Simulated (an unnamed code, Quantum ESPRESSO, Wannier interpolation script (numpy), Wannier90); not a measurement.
# Do two codes agree on the Hall response of 1T TaSe2 monolayer?, part 3 of 3

Aim: run one cell of 1T TaSe2 monolayer through two programs and see how far the Hall conductivities agree.

unnamed code, and Quantum ESPRESSO with Wannier90; PBE, plane waves, spinors with spin–orbit coupling; Wannier interpolation.

So far. Step 7 (Berry-phase sums): On the meshes from coarse to fine the spin Hall component z:xy at 100 K reads -0.602, -0.734 and -0.695 (hbar/e) e²/h. The last step changes it by about 6 %. Step 8 (SCF on spinors, Quantum ESPRESSO): The run, held to time reversal, converged; its Fermi energy lies at 1.74 eV on this program's zero.

## 12. Interpolation on dense meshes

Level of this step: Wannier interpolation of PBE plane-wave DFT on spinors with spin-orbit coupling, PseudoDojo norm-conserving fully relativistic potentials; rigid bands, intrinsic parts (Wannier interpolation script (numpy)).

The same sums are made on Wannier90's model.

A script takes Wannier90's subspace and gauge as they are, with no iterations of its own, and reads the exact spin matrices. Pairs of states closer than 0.02 eV are damped in the spin and orbital sums (the key broadening serves the optics alone). Meshes are rounded to multiples of the Wannier mesh, and the results are averaged over the point group, which imposes its zeros and equalities. The cell holds 16.4 Å along the normal, vacuum included. Logs give S/cm of that cell; tables and results give the sheet's conductance, and components with a current or field along the normal have no meaning.

berry.in

```
seed = w
model = wannier90
reduce_mesh = true
fermi_energy = 1.74083
temperature = 100
threads = 4
electrons = 17
meshes = 55 55 1  115 115 1  170 170 1
outer_window = -13.04 21.95
frozen_window = -13.04 4.74
broadening = 0.2
```

Run with:

```
$ python berry.py berry.in
```

Log:

```text
Wannier interpolation of Berry-phase quantities

 bands 94, functions 28, k-points 25 (5 5 1), neighbours 8
 states in the outer window: 82 to 92; frozen: 22 to 24
 subspace: Omega_I = 39.3474 A^2 [...]; least singular value of the projections 2.88e-01; [...]; share on the trial orbitals 0.9527
 total spread 50.2270 A^2
   n      centre (A)                     spread (A^2)
   1    0.0000    0.0000    8.1750     2.5681
   2    0.0000    0.0000    8.1750     2.5681
   3    0.0000    0.0000    8.1750     1.9786
   4    0.0000    0.0000    8.1750     1.9786
   5    0.0000    0.0000    8.1750     1.7350
   6    0.0000    0.0000    8.1750     1.7350
[...]
sums are averaged over 24 operations of the point group (12 with time reversal)
 Fermi level of the model for 17 electrons at 100 K: 1.7164 eV (-24 meV from the typed one)
 model ready after 1 s

 anomalous Hall conductivity at the Fermi level (S/cm)
   mesh            T = 0: yz          zx          xy    |  T: yz          zx          xy       seconds   points summed
   55   55    1          0.0         0.0         0.0  |         0.0         0.0         0.0       1.1      3025
  115  115    1          0.0         0.0         0.0  |         0.0         0.0         0.0       0.5      1400
  170  170    1          0.0         0.0         0.0  |         0.0         0.0         0.0       1.0      2850
 mesh 55 55 1: spin Hall z:xy x:yz y:zx    -147.0     -15.0     -12.8; orbital     -36.4      67.0     136.1; Nernst   0.000   0.000   0.000
 mesh 115 115 1: spin Hall z:xy x:yz y:zx    -184.4     -15.0     -11.1; orbital     -25.1      67.0     219.0; Nernst   0.000   0.000   0.000
 mesh 170 170 1: spin Hall z:xy x:yz y:zx    -172.2     -15.0     -11.7; orbital     -29.1      67.0     191.2; Nernst   0.000   0.000   0.000
 largest part removed by the averaging on the shifted mesh 55 55 1 (noise of model and mesh): ahc 0, shc 2, ohc 9

 at the Fermi level, T = 100 K: states below 16.999, density of states 1.717 /eV a cell
[...]
plasma energies xx yy zz (eV):    3.118    3.118    0.000
[...]
spin Hall conductivity ((hbar/e) S/cm); rows current, columns field
   x        67.6        0.0        0.0
             0.0      -67.6      -15.0
             0.0       11.7        0.0
   y         0.0      -67.6       15.0
           -67.6        0.0        0.0
           -11.7        0.0        0.0
   z         0.0     -172.2        0.0
           172.2        0.0        0.0
             0.0        0.0        0.0
 orbital (atom-centred) Hall conductivity ((hbar/e) S/cm); rows current, columns field
   x      -220.1        0.0        0.0
             0.0      220.1       67.0
             0.0     -191.2        0.0
   y         0.0      220.1      -67.0
           220.1        0.0        0.0
           191.2        0.0        0.0
   z         0.0      -29.1        0.0
            29.1        0.0        0.0
             0.0        0.0        0.0
[...]
done after 4 s
```

The job ended after 4 s (4 threads of Arm Neoverse V2, shared host; peak memory 0.19 GiB).

Counting electrons on the dense mesh moves the Fermi energy by -24 meV from the typed one; the mesh and smearing of the self-consistent run and the miss of the model all enter. All sums of the script use the moved value.

The model follows the run's bands within 1.5 eV of the Fermi energy to 28 meV r.m.s. and 78 meV at worst, inside the 50 and 400 meV that were set as limits.

On the meshes from coarse to fine the spin Hall component z:xy at 100 K reads -0.620, -0.778 and -0.727 (hbar/e) e²/h. The last step changes it by about 7 %.

## 13. The two chains compared

Potentials: norm-conserving in the unnamed code, norm-conserving in Quantum ESPRESSO (the same PseudoDojo files). Cutoffs 940 and 993.2 eV, self-consistent meshes 7×7×1 and 7×7×1, smearing 0.05 and 0.05 eV.

```
                                              quantity  unnamed  Quantum ESPRESSO
                spin Hall conductivity ((hbar/e) e²/h)   -0.695            -0.727
miss along the path near the Fermi energy, r.m.s. (eV)  0.03268             0.028
```

The runs together. Spin Hall conductivity against shift of the Fermi energy, zero at the neutral filling; values in (hbar/e) e²/h:

```
shift of the Fermi energy (eV)  unnamed  Quantum ESPRESSO
                         -1.50   0.121             0.124
                         -1.40    0.14             0.176
                         -1.35   0.141              0.18
                         -1.25   0.139             0.188
                         -1.20   0.138             0.189
                         -1.10   0.149             0.194
                         -1.00   0.109             0.156
                         -0.95   0.086             0.128
                         -0.85   0.065             0.108
                         -0.75   0.058              0.09
                         -0.70   0.057             0.081
                         -0.60   0.039             0.052
                         -0.55   0.024             0.026
                         -0.45  -0.044             -0.06
                         -0.35  -0.178              -0.2
                         -0.30  -0.247            -0.268
                         -0.20  -0.368            -0.378
                         -0.10  -0.485             -0.48
                         -0.05  -0.617            -0.598
                          0.00  -0.695            -0.727
                          0.05  -0.533            -0.562
                          0.10  -0.531            -0.528
                          0.20  -0.621            -0.639
                          0.30  -0.441             -0.46
                          0.35  -0.377            -0.389
                          0.45  -0.355            -0.358
                          0.55  -0.393             -0.39
                          0.60  -0.415            -0.398
                          0.70  -0.464             -0.42
                          0.75  -0.497            -0.435
                          0.85  -0.507             -0.43
                          0.95   -0.66            -0.525
                          1.00  -0.687            -0.551
                          1.10  -0.649            -0.553
                          1.20  -0.523            -0.482
                          1.25  -0.423            -0.398
                          1.35  -0.133             0.133
                          1.40  -0.219            -0.167
                          1.50  -0.268            -0.249
```

## 14. A check by hand

The log gives -172.2 (ħ/e) × S/cm for a cell 16.35 Å high. A sheet's conductance is that value times the height: -172.2 S/cm × 16.35×10⁻⁸ cm = -2.815×10⁻⁵ S. One quantum is e²/h = 3.874×10⁻⁵ S, so the sheet carries -0.727 (ħ/e) × e²/h, whatever the vacuum.

## 15. Summary of results

```yaml
spin_hall_conductivity_dft: -0.695 (hbar/e) e²/h
spin_hall_conductivity_quantum_espresso: -0.727 (hbar/e) e²/h
```

**Reading.** The spin Hall conductivities, -0.695 and -0.727, differ by 4.4 % of the larger, which lies inside the last mesh step of the sums (0.051), so no difference between the programs is shown. Over the scan the two curves (z:xy) lie furthest apart at a shift of 1.35 eV (-0.133 against 0.133), which is 37 % of the larger curve's peak; it is a single point of the scan and may be an artefact of the mesh. Both models are summed by one script on like meshes, so this tests the states and the Wannier functions, not the sum. The spin operators differ too: projected for the unnamed code, exact for Quantum ESPRESSO. The orbital Hall values in the logs, -0.274 and -0.123, use the same shells but different trial orbitals. Only the intrinsic part is computed; wherever there are carriers, scattering adds side-jump and skew parts of either sign.

[Logs and program files are shortened in this print: banners, set-up blocks, solver, clock and traceback lines can be left out without a mark of their own.]

[Logs are printed without paths, hosts, clocks, repeated set-up lines and the standing remarks that a program may print on its own settings, such as how far it seeks lower states.]

[Hosts, paths, dates, database ids (printed as entryN), source tags and the programs' standing remarks are cut or masked in the printed files.]

[Where a cell is said to come from a database of computed structures, the database is the Materials Project.]

[Lattice constants of own cells that a recipe calls measured were typed without a cited source.]

[This study's Quantum ESPRESSO runs used version 7.5.]
